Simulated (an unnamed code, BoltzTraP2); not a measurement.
## Band extrema and thermoelectric coefficients of SrTlBr3 (invented, started as perovskite)

Aim: where do the bands of SrTlBr3 (invented, started as perovskite) have their extrema, how heavy are electrons and holes, and what Seebeck coefficient follows?

Calculated with the unnamed code; DFT LDA, scalar-relativistic, plane waves, PAW.

## Step 1: The structure

The structure is cubic, space group Pm-3m (No. 221). The conventional cell has a = 6.280 Å, b = 6.280 Å, c = 6.280 Å, α = 90.00°, β = 90.00°, γ = 90.00°. Nearest to Tl lie 12 Br at 4.44 Å. Sr has 6 Br at 3.14 Å nearest. Nearest to Br lie 2 Sr at 3.14 Å. Farther neighbours and most contacts between anions are not listed.

Structure file:

```cif
data_structure
_symmetry_space_group_name_H-M 'P 1'
_symmetry_Int_Tables_number 1
_cell_length_a 6.2800
_cell_length_b 6.2800
_cell_length_c 6.2800
_cell_angle_alpha 90.000
_cell_angle_beta 90.000
_cell_angle_gamma 90.000
_cell_volume 247.67
loop_
_atom_site_label
_atom_site_type_symbol
_atom_site_fract_x
_atom_site_fract_y
_atom_site_fract_z
_atom_site_occupancy
Tl1 Tl 0.00000 0.00000 0.00000 1
Sr2 Sr 0.50000 0.50000 0.50000 1
Br3 Br 0.50000 0.50000 0.00000 1
Br4 Br 0.50000 0.00000 0.50000 1
Br5 Br 0.00000 0.50000 0.50000 1
```

## Step 2: A first look on a coarse mesh

A coarse mesh with broad smearing shows cheaply whether there is a gap and how far the cell is from rest. The later settings follow from it.

Contents of input.yaml:

```yaml
crystal:
  lattice:
    - [6.28, 0.0, 0.0]
    - [0.0, 6.28, 0.0]
    - [0.0, 0.0, 6.28]
  atoms:
    - { symbol: Tl, position: [0.0, 0.0, 0.0] }
    - { symbol: Sr, position: [0.5, 0.5, 0.5] }
    - { symbol: Br, position: [0.5, 0.5, 0.0] }
    - { symbol: Br, position: [0.5, 0.0, 0.5] }
    - { symbol: Br, position: [0.0, 0.5, 0.5] }
kpoints:
  mp_grid: { grid: [4, 4, 4] }
hamiltonian:
  xc: lda
scf:
  occupations: { method: gaussian, width: 0.1 }
output:
  forces: true
  stress: true
  eigenvalues: true
```

Command:

```
> dft run input.yaml --threads 4 --pin off --max-ram 9216MiB --backend cpu --events-out ev --progress --plain --runs-dir out
```

Numbers of over 12 decimals in the logs are rounded to 6 here.

Output:

```text
Engine: dft, aarch64-unknown-linux-gnu
Pseudopotentials: kind: paw
Pseudopotential: Tl, paw, valence charge 13, recommended cutoff 420 eV (normal), Tl.paw
Pseudopotential: Sr, paw, valence charge 10, recommended cutoff 420 eV (normal), Sr.paw
Pseudopotential: Br, paw, valence charge 7, recommended cutoff 420 eV (normal), Br.paw
Functional definition: SPW92
  exchange = slater_x
  correlation = pw_c
Crystal: 5 atoms, lattice volume = 247.673 Å³
Basis set: ecut = 420 eV, 4945 PW (Γ)
Bands: 27, of which v1, the nominal top of the filled ones, is band 22 counted from 1 (21 counted from 0)
Symmetry: 48 space group operations
Space group: Pm-3m (ITA 221), of the structure as read, at distance tolerance 6.3e-5 Å
k-points: 10 of 64
Non-local potential: Tl, projectors of the file, l = 0: 2, l = 1: 2, l = 2: 2, l = 3: 1
Non-local potential: Sr, projectors of the file, l = 0: 3, l = 1: 2, l = 2: 2
Non-local potential: Br, projectors of the file, l = 0: 2, l = 1: 2, l = 2: 2
PAW form: soft (Blöchl's): semilocal exchange-correlation on the pseudo side does not see the compensation charge
PAW frozen core: Tl, regenerated for the run's functional, and the local potential with it (the file was generated under x = pbe(κ = 0.804, μ = 0.219515), c = pbe(β = 0.066725))
PAW frozen core: Sr, regenerated for the run's functional, and the local potential with it (the file was generated under x = pbe(κ = 0.804, μ = 0.219515), c = pbe(β = 0.066725))
PAW frozen core: Br, regenerated for the run's functional, and the local potential with it (the file was generated under x = pbe(κ = 0.804, μ = 0.219515), c = pbe(β = 0.066725))
PAW one-centre angular grid: Tl, 590 points (default); XC on 64 Gauss nodes
PAW one-centre angular grid: Sr, 110 points (default); XC on 64 Gauss nodes
PAW one-centre angular grid: Br, 110 points (default); XC on 64 Gauss nodes
Initial density: superposition of atomic densities (neutral atoms: chi_scale 0, normalization atom), corrected by the library's trained network
Initial wavefunctions: pseudopotential atomic-orbital guess
Functional: x = slater, c = lda
SCF iter   1: F=—  HF=-22678.598838 eV  |F-HF|=—  |Δ(HF+E_count)|=         —  Δρ=3.57e-3  dr2=2.39e-2  ethr=1.77e-3  ⟨swp⟩=9.9  Hψ=1559  notcnv=0
preconditioner: auto → Resta (q_TF=auto, 2.046 Å⁻¹)  ε∞=2.8  [insulator: Δε(μ)=2.741 eV  Ē_g=11.353 eV  σ=0.100 eV  W_gap=1.00  n_scr=32 (ndim 8)  ℏωp=15.3 eV  f_vac=0.106  D(μ)=0.00/eV (n_scr^D=0)  ε∞_Penn≈2.8]
SCF iter   2: F=—  HF=-22678.594080 eV  |F-HF|=—  |Δ(HF+E_count)|=   4.76e-3  Δρ=1.71e-3  dr2=5.53e-3  ethr=5.44e-5  ⟨swp⟩=2.0  Hψ=480  notcnv=0
SCF iter   3: F=—  HF=-22678.592876 eV  |F-HF|=—  |Δ(HF+E_count)|=   1.20e-3  Δρ=2.94e-4  dr2=2.27e-4  ethr=1.26e-5  ⟨swp⟩=2.0  Hψ=401  notcnv=0
automatic band count: iteration 3 solves 26 bands in place of 27: the levels show a gap, and the empty bands left out lie too high to hold charge; the band table lists the bands solved (type scf.n_extra_bands for more)
SCF iter   4: F=—  HF=-22678.592885 eV  |F-HF|=—  |Δ(HF+E_count)|=   9.40e-6  Δρ=4.94e-5  dr2=4.92e-6  ethr=5.16e-7  ⟨swp⟩=2.0  Hψ=466  notcnv=0
SCF iter   5: F=—  HF=-22678.592833 eV  |F-HF|=—  |Δ(HF+E_count)|=   5.18e-5  Δρ=8.55e-6  dr2=2.17e-7  ethr=1.12e-8  ⟨swp⟩=2.4  Hψ=471  notcnv=0
SCF iter   6: F=-22678.592833 eV  HF=-22678.592833 eV  |F-HF|=8.29e-9  |Δ(HF+E_count)|=   8.60e-8  Δρ=2.21e-6  dr2=2.08e-8  ethr=2.27e-10  ⟨swp⟩=7.5  Hψ=1397  notcnv=0
SCF 1 converged in 6 iterations: F = -22678.592833 eV  dr2 = 2.08e-8
  greatest PAW one-centre occupation: 0.986 electrons in one spin orbital (limit 2), on the Sr atom at site 1 (counted from 0), in its partial waves of l = 0
SCF converged after 6 iterations
Free energy (F): -22678.592833 eV
Harris-Foulkes:  -22678.592833 eV  (|F-HF|=8.29e-9)
Internal energy: -22678.592833 eV  (E = F + TS)
E sigma→0 (E₀):  -22678.592833 eV
Fermi energy:    1.535936 eV
--- Per-component energies (eV) ---
  E_band       = -357.729021
  E_kinetic    = 970.633026
  E_local      = -3030.637215  (includes V_loc(G=0)·N_el)
  E_nonlocal   = 742.738072
  E_hartree    = 962.178686
  E_xc         = -1179.842542
  E_vxc        = -613.567233  (∫ρ·V_xc dr)
  E_paw        = -18945.016686  (= ΣΔE_a)
  E_vpaw       = -351.257535  (= ΣTr[D̂ρ^β])
  E_aug_tail   = 0.000029  (compensation charges beyond the density's cutoff)
  E_ewald      = -2199.418312
  E_core_change = 0.772108  (= ΣΔE_core)
  E_smearing   = -0.000000  (= −TS)
  E_closure    = -0.000000  (closes the sum)
  Σ components = -22678.592833   (vs F -22678.592833, Δ=0.00e0)
--- Forces (eV/Å), atoms counted from 1 ---
  atom   1  Tl    -0.00000000    -0.00000000     0.00000000
  atom   2  Sr     0.00000000     0.00000000    -0.00000000
  atom   3  Br     0.00000000    -0.00000000    -0.00000000
  atom   4  Br     0.00000000    -0.00000000    -0.00000000
  atom   5  Br     0.00000000    -0.00000000     0.00000000
  max |Σ_I F_I| component: 2.91e-29 eV/Å
--- Stress (GPa, compression-positive) ---
       -3.442306       0.000000       0.000000
        0.000000      -3.442306       0.000000
        0.000000       0.000000      -3.442306
  P = ⅓ Tr σ = -3.4423 GPa (-34.423 kbar)
--- Band table (eV; the first three rows and the last of 10) ---
  k-point 0: bands = [... 18 lower, -0.1899, -0.1407, -0.1407, -0.1407, 3.9604, 3.9604, 3.9604, 4.5847]
  k-point 1: bands = [... 18 lower, -0.2968, -0.2226, -0.1455, -0.1455, 3.3113, 3.8248, 3.8248, 5.2607]
  k-point 2: bands = [... 18 lower, -0.3743, -0.2544, -0.1330, -0.1330, 2.9152, 3.7101, 3.7101, 5.3047]
  k-point 9: bands = [... 18 lower, -0.9939, 0.1527, 0.1527, 0.1527, 3.8557, 3.8557, 3.8557, 6.4363]
```

Run time: 0.96 s. Hardware: 4 threads of Arm Neoverse V2, shared host; peak memory 0.5 GiB.

This step gave:

```yaml
free_energy: -22678.5928 eV
pressure: -3.442 GPa
energy_per_atom: -4535.7186 eV
volume_per_atom: 49.53 Å³
vbm_k: -0.5, -0.5, -0.5
cbm_k: 0, 0, -0.5
gap_on_the_ground_state_mesh: 2.763 eV
direct_gap_on_the_ground_state_mesh: 3.048 eV
```

The cell starts stretched (-3.4 GPa), and the mesh shows a gap of 2.76 eV.

## Step 3: Relaxation

Gaps and masses hang on the geometry, which is therefore relaxed at this level first.

input.yaml, the sections that differ from step 2:

```yaml
scf:
  occupations: { method: gaussian, width: 0.02 }
output:
  forces: true
  stress: true
  eigenvalues: true
  write_density: true
  write_potential: true
  elf: true
  volumetric_format: npy
relax:
  adjacent_minimum: "off"
  f_tol: 0.005
  max_steps: 80
  cell: { stress_tol: 0.05 }
# crystal, kpoints, hamiltonian: as in step 2
```

Output:

```text
[...]
Crystal: 5 atoms, lattice volume = 247.673 Å³
Basis set: ecut = 420 eV, 4945 PW (Γ)
Bands: 27, of which v1, the nominal top of the filled ones, is band 22 counted from 1 (21 counted from 0)
Symmetry: 48 space group operations
[...]
k-points: 10 of 64
[...]
SCF iter   1: F=—  HF=-22678.598248 eV  |F-HF|=—  |Δ(HF+E_count)|=         —  Δρ=3.57e-3  dr2=2.40e-2  ethr=1.77e-3  ⟨swp⟩=11.2  Hψ=1594  notcnv=0
[...]
SCF iter   6: F=-22678.592833 eV  HF=-22678.592833 eV  |F-HF|=6.46e-9  |Δ(HF+E_count)|=   1.39e-7  Δρ=2.53e-6  dr2=2.87e-8  ethr=2.27e-10  ⟨swp⟩=15.8  Hψ=2317  notcnv=0
SCF 1 converged in 6 iterations: F = -22678.592833 eV  dr2 = 2.87e-8
[...]
relax step   1: F+E_penalty+E_count = -22678.59283337 eV  Δ(F+E_penalty+E_count) = +0.000e0 eV  max|allowed force component| = 1.809e-29 eV/Å  Δτ_max = 0.0000 Å  P = -3.442 GPa  Ω = 247.673 Å³  (6 SCF iters, dr2 threshold 1.00e-7 eV, accepted)
Crystal: 5 atoms, lattice volume = 224.114 Å³
Basis set: ecut = 420 eV, 4385 PW (Γ)
[...]
iter 1 solved again at ethr=1.36e-4 eV; its pass at ethr=3.10e-3 eV (dr2=5.99e-2 eV) is discarded
[...]
SCF iter   6: F=-22679.060156 eV  HF=-22679.060156 eV  |F-HF|=3.12e-8  |Δ(HF+E_count)|=   1.36e-6  Δρ=5.35e-6  dr2=9.11e-8  ethr=1.14e-9  ⟨swp⟩=12.6  Hψ=2407  notcnv=0
SCF 2 converged in 6 iterations: F = -22679.060156 eV  dr2 = 9.11e-8
relax step   2: F+E_penalty+E_count = -22679.06015615 eV  Δ(F+E_penalty+E_count) = -4.673e-1 eV  max|allowed force component| = 4.144e-29 eV/Å  Δτ_max = 0.0000 Å  P = -2.794 GPa  Ω = 224.114 Å³  energy of the carried Pulay correction = +2.095e-3 eV  (6 SCF iters, dr2 threshold 5.00e-7 eV, accepted)
Crystal: 5 atoms, lattice volume = 191.906 Å³
Basis set: ecut = 420 eV, 3743 PW (Γ)
[...]
SCF iter   6: F=-22679.433544 eV  HF=-22679.433544 eV  |F-HF|=3.56e-8  |Δ(HF+E_count)|=   1.98e-6  Δρ=8.93e-6  dr2=1.99e-7  ethr=1.14e-9  ⟨swp⟩=13.0  Hψ=2472  notcnv=0
SCF 3 converged in 6 iterations: F = -22679.433544 eV  dr2 = 1.99e-7
[...]
relax step   3: F+E_penalty+E_count = -22679.43354381 eV  Δ(F+E_penalty+E_count) = -3.734e-1 eV  max|allowed force component| = 2.662e-30 eV/Å  Δτ_max = 0.0000 Å  P = -0.510 GPa  Ω = 191.906 Å³  energy of the carried Pulay correction = +5.323e-3 eV  (6 SCF iters, dr2 threshold 5.00e-7 eV, accepted)
[...]
relax step   4: F+E_penalty+E_count = -22679.43994422 eV  Δ(F+E_penalty+E_count) = -6.400e-3 eV  max|allowed force component| = 6.232e-30 eV/Å  Δτ_max = 0.0000 Å  P = +0.224 GPa  Ω = 185.942 Å³  energy of the carried Pulay correction = +5.974e-3 eV  (5 SCF iters, dr2 threshold 5.00e-7 eV, accepted)
[...]
relax step   5: F+E_penalty+E_count = -22679.44092663 eV  Δ(F+E_penalty+E_count) = -9.824e-4 eV  max|allowed force component| = 3.372e-30 eV/Å  Δτ_max = 0.0000 Å  P = -0.009 GPa  Ω = 187.720 Å³  energy of the carried Pulay correction = +5.778e-3 eV  (5 SCF iters, dr2 threshold 1.25e-7 eV, accepted)
[...]
SCF iter   6: F=-22679.435883 eV  HF=-22679.435883 eV  |F-HF|=7.28e-12  |Δ(HF+E_count)|=  2.18e-11  Δρ=5.96e-8  dr2=8.87e-12  ethr=1.00e-12  ⟨swp⟩=6.9  Hψ=1398  notcnv=0
SCF 6 converged in 6 iterations: F = -22679.435883 eV  dr2 = 8.87e-12
relax step   6: F+E_penalty+E_count = -22679.43588267 eV  Δ(F+E_penalty+E_count) = +5.044e-3 eV  max|allowed force component| = 6.732e-30 eV/Å  Δτ_max = 0.0000 Å  P = -0.019 GPa  Ω = 187.720 Å³  stress off target by 1.87e-2 GPa  SCF on the basis re-selected at this cell (its energy is not comparable with the rows above)  (6 SCF iters)
basis re-selected at this cell: Δ(F+E_penalty+E_count) = +5.044e-3 eV, ΔP = -0.009 GPa vs the last step (what re-selecting the basis moved, of the pressure what is left beyond the Pulay correction that the steps carried, after the strain that the cell walked since its last selection, with what the two solves' SCF thresholds leave and, on support functions, any second-order correction that the steps lacked; it is no measure of the basis error at this ecutwfc). The dense FFT grid was sized anew with the basis: this SCF ran on 40×40×40 points, the steps before it on 45×45×45, so part of this shift can come from that change (see relax.cell in the input reference). [rest of the remark cut]
SCF converged after 6 iterations
Free energy (F): -22679.435883 eV
[...]
Internal energy: -22679.435883 eV  (E = F + TS)
E sigma→0 (E₀):  -22679.435883 eV
Fermi energy:    3.537246 eV
[...]
--- Stress (GPa, compression-positive) ---
       -0.018660       0.000000       0.000000
        0.000000      -0.018660       0.000000
        0.000000       0.000000      -0.018660
  P = ⅓ Tr σ = -0.0187 GPa (-0.187 kbar)
--- Band table (eV; the first three rows and the last of 10) ---
  k-point 0: bands = [... 18 lower, 1.4834, 1.7862, 1.7862, 1.7862, 6.6999, 6.6999, 6.6999, 7.1239, ... 1 higher]
  k-point 1: bands = [... 18 lower, 1.4204, 1.4235, 1.7380, 1.7380, 5.6679, 6.4029, 6.4029, 7.1833, ... 1 higher]
  k-point 2: bands = [... 18 lower, 1.3601, 1.4221, 1.7347, 1.7347, 5.0171, 6.1948, 6.1948, 7.2475, ... 1 higher]
  k-point 9: bands = [... 18 lower, 0.5056, 2.0573, 2.0573, 2.0573, 6.5622, 6.5622, 6.5622, 8.9854, ... 1 higher]
--- Relaxed structure (5 steps of the walk, 5 accepted, 1 SCFs on fresh bases) ---
  F+E_penalty+E_count = -22679.43588267 eV   max|allowed force component| = 6.732e-30 eV/Å   (the final SCF, on the basis selected at the relaxed cell)
  cell:  # Å, volume = 187.7205 Å³
    - [5.725814, 0, 0]
    - [0, 5.725814, 0]
    - [0, 0, 5.725814]
  atoms:
    - { symbol: Tl, position: [0, 0, 0] }
    - { symbol: Sr, position: [0.5, 0.5, 0.500000] }
    - { symbol: Br, position: [0.5, 0.5, 0] }
    - { symbol: Br, position: [0.5, 0, 0.500000] }
    - { symbol: Br, position: [0, 0.5, 0.500000] }
```

It took 6.4 s on 4 threads; peak memory 0.54 GiB; 23 s of CPU time.

The steps of the relaxation:

```csv
step,energy less that of the first step (eV),largest force component (eV/Å),pressure (GPa),volume (Å³)
1,0.0000,0.0000,-3.44,247.67
2,-0.4673,0.0000,-2.79,224.11
3,-0.8407,0.0000,-0.51,191.91
4,-0.8471,0.0000,0.22,185.94
5,-0.8481,0.0000,-0.01,187.72
6*,-0.8430,0.0000,-0.02,187.72
```

Relaxation steps marked * repeat the geometry before them on a plane-wave basis chosen anew for their cell, so energy and pressure can jump there.

Forces are held to the 48 operations that the run works with; a distortion that breaks them can't arise in this run.

```
conventional cell, symmetrised  before  after   change
                         a (Å)   6.280  5.726   -8.8 %
                         b (Å)   6.280  5.726   -8.8 %
                         c (Å)   6.280  5.726   -8.8 %
              volume (Å³/atom)   49.53  37.54  -24.2 %
```

This step gave:

```yaml
free_energy: -22679.4359 eV
pressure: -0.01866 GPa
energy_per_atom: -4535.8872 eV
volume_per_atom: 37.54 Å³
gap_on_the_ground_state_mesh: 2.960 eV
direct_gap_on_the_ground_state_mesh: 3.282 eV
```

Electrostatic potential energy in the ac plane at fractional y = 0.500, with atoms of Sr and Br within 0.2 Å of it. With pseudopotentials it is smooth inside the atoms' cores, unlike the true potential.

Ten even steps from '_' (-76 eV) to '@' (9 eV), each cell a mean:
```
@@@@@@@@@@%%==____::##@@@@@@@@@@
@@@@@@@@@@@@##++==**%%@@@@@@@@@@
@@@@@@@@@@@@@@%%%%@@@@@@@@@@@@@@
@@@@@@@@@@@@@@@@@@@@@@@@@@@@@@@@
%%@@@@@@@@@@%%%%%%%%@@@@@@@@@@@@
==**%%@@@@%%##==--++%%@@@@@@##++
__::**@@@@%%--______**%%@@%%==__
__..**@@@@##::______++%%@@%%--__
..==##@@@@%%++..__::##%%@@@@**::
##%%@@@@@@@@%%****##%%@@@@@@%%##
@@@@@@@@@@@@@@%%%%@@@@@@@@@@@@@@
@@@@@@@@@@@@@@@@@@@@@@@@@@@@@@@@
@@@@@@@@@@@@%%####%%@@@@@@@@@@@@
@@@@@@@@@@@@**::..--%%@@@@@@@@@@
@@@@@@@@@@%%--____..**@@@@@@@@@@
```
Columns run along a (5.7 Å; values clipped at the 3rd and 97th percentile), rows up along c (5.7 Å). Atoms in or near the plane, at fractional coordinates: Sr at (0.50, 0.50), Br at (0.50, 0.00), Br at (0.00, 0.50).

ELF in the ac plane at fractional y = 0.500, with atoms of Sr and Br within 0.2 Å of it. It is the smooth field of the valence electrons, not physical close to the nuclei.

Ten even steps from '_' (0.01) to '@' (0.87), each cell a mean:
```
______--##@@%%::..++@@@@**::____
______..**@@@@@@%%@@@@%%==______
--::____::**%%%%@@%%##==..__..::
##**==..__..::::::::..____::++##
@@@@%%==____::==++==..__..**%%@@
%%@@@@**..--%%@@@@@@**..--%%@@@@
..++@@##..++@@**==%%@@::==@@%%--
__==@@##::**@@==::##@@--==@@%%..
==%%@@##..==@@%%%%@@%%::--@@@@**
@@@@@@++....++%%%%##--__::##@@@@
%%%%**::____..::::..____..==##%%
++==..__..--++****++==::____::++
..____..==%%@@@@@@@@@@**::____..
______::##@@@@**==%%@@%%++..____
______==%%@@%%..__--@@@@**::____
```
Columns run along a (5.7 Å), rows up along c (5.7 Å). Atoms in or near the plane, at fractional coordinates: Sr at (0.50, 0.50), Br at (0.50, 0.00), Br at (0.00, 0.50).

Valence density in the ac plane at fractional y = 0.500, with atoms of Sr and Br within 0.2 Å of it. It is the smooth field of the valence electrons, not physical close to the nuclei.

Ten even steps from '_' (0.0 e/Å³) to '@' (2.5 e/Å³), each cell a mean:
```
__________::==--::==--..________
__________..::====--::__________
____________....::..____________
________________________________
....__________..::..________....
==--::______--**##++::____..::==
::==--..__::##@@@@@@==..__::==--
..----..__::%%@@##@@++....::==::
--==::..__..++@@@@##--____..--==
--::..______..--==::..______..::
..______________..______________
______________......____________
____________..----::..__________
__________..--======::..________
__________::==::..----..________
```
Columns run along a (5.7 Å), rows up along c (5.7 Å). Atoms in or near the plane, at fractional coordinates: Sr at (0.50, 0.50), Br at (0.50, 0.00), Br at (0.00, 0.50).

## Step 4: Relaxation

This relaxation starts from the cell in which the run before ended, with a plane-wave basis chosen for that cell.

input.yaml, the sections that differ from step 3:

```yaml
crystal:
  lattice:
    - [5.7258137285, 0.0, 0.0]
    - [0.0, 5.7258137285, 0.0]
    - [0.0, 0.0, 5.7258137285]
  atoms:
    - { symbol: Tl, position: [0.0, 0.0, 0.0] }
    - { symbol: Sr, position: [0.5, 0.5, 0.5] }
    - { symbol: Br, position: [0.5, 0.5, 0.0] }
    - { symbol: Br, position: [0.5, 0.0, 0.5] }
    - { symbol: Br, position: [0.0, 0.5, 0.5] }
output:
  forces: true
  stress: true
  eigenvalues: true
# kpoints, hamiltonian, scf, relax: as in step 3
```

Output:

```text
[...]
Crystal: 5 atoms, lattice volume = 187.720 Å³
Basis set: ecut = 420 eV, 3743 PW (Γ)
Bands: 27, of which v1, the nominal top of the filled ones, is band 22 counted from 1 (21 counted from 0)
Symmetry: 48 space group operations
[...]
k-points: 10 of 64
[...]
--- Relaxed structure (1 steps of the walk, 1 accepted, 1 SCFs on fresh bases) ---
[...]
cell:  # Å, volume = 187.7205 Å³
    - [5.7258137285, 0.0, 0.0]
    - [0.0, 5.7258137285, 0.0]
    - [0.0, 0.0, 5.7258137285]
  atoms:
    - { symbol: Tl, position: [0.0, 0.0, 0.0] }
    - { symbol: Sr, position: [0.5, 0.5, 0.5] }
    - { symbol: Br, position: [0.5, 0.5, 0.0] }
    - { symbol: Br, position: [0.5, 0.0, 0.5] }
    - { symbol: Br, position: [0.0, 0.5, 0.5] }
[key lines of the parts left out:]
SCF converged after 4 iterations
Free energy (F): -22679.435883 eV
Fermi energy:    3.537247 eV
P = ⅓ Tr σ = -0.0187 GPa (-0.187 kbar)
```

Run time: 1.8 s. Hardware: 4 threads; peak memory 0.46 GiB; 6.1 s of CPU time.

Little changed from the start: no atom moved by 0.005 Å and no cell edge by 0.1 %.

## Step 5: Tight relaxation

The runs that follow take small differences, which need a base closer to rest than an ordinary relaxation gives.

input.yaml, as its differences from that of step 4:

```diff
@@ -16,3 +16,3 @@
 scf:
-  occupations: { method: gaussian, width: 0.02 }
+  occupations: { method: fixed }
 output:
@@ -23,4 +23,4 @@
   adjacent_minimum: "off"
-  f_tol: 0.005
-  max_steps: 80
-  cell: { stress_tol: 0.05 }
+  f_tol: 0.001
+  max_steps: 60
+  cell: { stress_tol: 0.01 }
```

Output:

```text
[...]
Crystal: 5 atoms, lattice volume = 187.720 Å³
Basis set: ecut = 420 eV, 3743 PW (Γ)
Bands: 27, of which v1, the nominal top of the filled ones, is band 22 counted from 1 (21 counted from 0)
Symmetry: 48 space group operations
[...]
k-points: 10 of 64
[...]
--- Relaxed structure (2 steps of the walk, 2 accepted, 1 SCFs on fresh bases) ---
[...]
cell:  # Å, volume = 187.6293 Å³
    - [5.724886364595, 0, 0]
    - [0, 5.724886364595, 0.0]
    - [0, 0.0, 5.724886364595]
  atoms:
    - { symbol: Tl, position: [0, 0, 0] }
    - { symbol: Sr, position: [0.500000, 0.500000, 0.500000] }
    - { symbol: Br, position: [0.500000, 0.500000, 0] }
    - { symbol: Br, position: [0.500000, 0, 0.500000] }
    - { symbol: Br, position: [0, 0.500000, 0.500000] }
[key lines of the parts left out:]
SCF converged after 5 iterations
Free energy (F): -22679.435901 eV
Fermi energy:    2.061306 eV
P = ⅓ Tr σ = -0.0071 GPa (-0.071 kbar)
```

The job ended after 2.4 s (4 threads; peak memory 0.46 GiB; 8.4 s of CPU time).

Little changed from the start: no atom moved by 0.005 Å and no cell edge by 0.1 %.

Numbers from this step:

* pressure: -0.007062 GPa
* volume per atom: 37.53 Å³
* direct gap on the ground-state mesh: 3.283 eV

[end of part 1 of 4]

[Launcher and loader lines and one remark on files are left out of these logs.]

[Logs are printed without paths, hosts, clocks, repeated set-up lines and the standing remarks that a program may print on its own settings, such as how far it seeks lower states.]

[Hosts, paths, dates, database ids (printed as entryN), source tags and the programs' standing remarks are cut or masked in the printed files.]
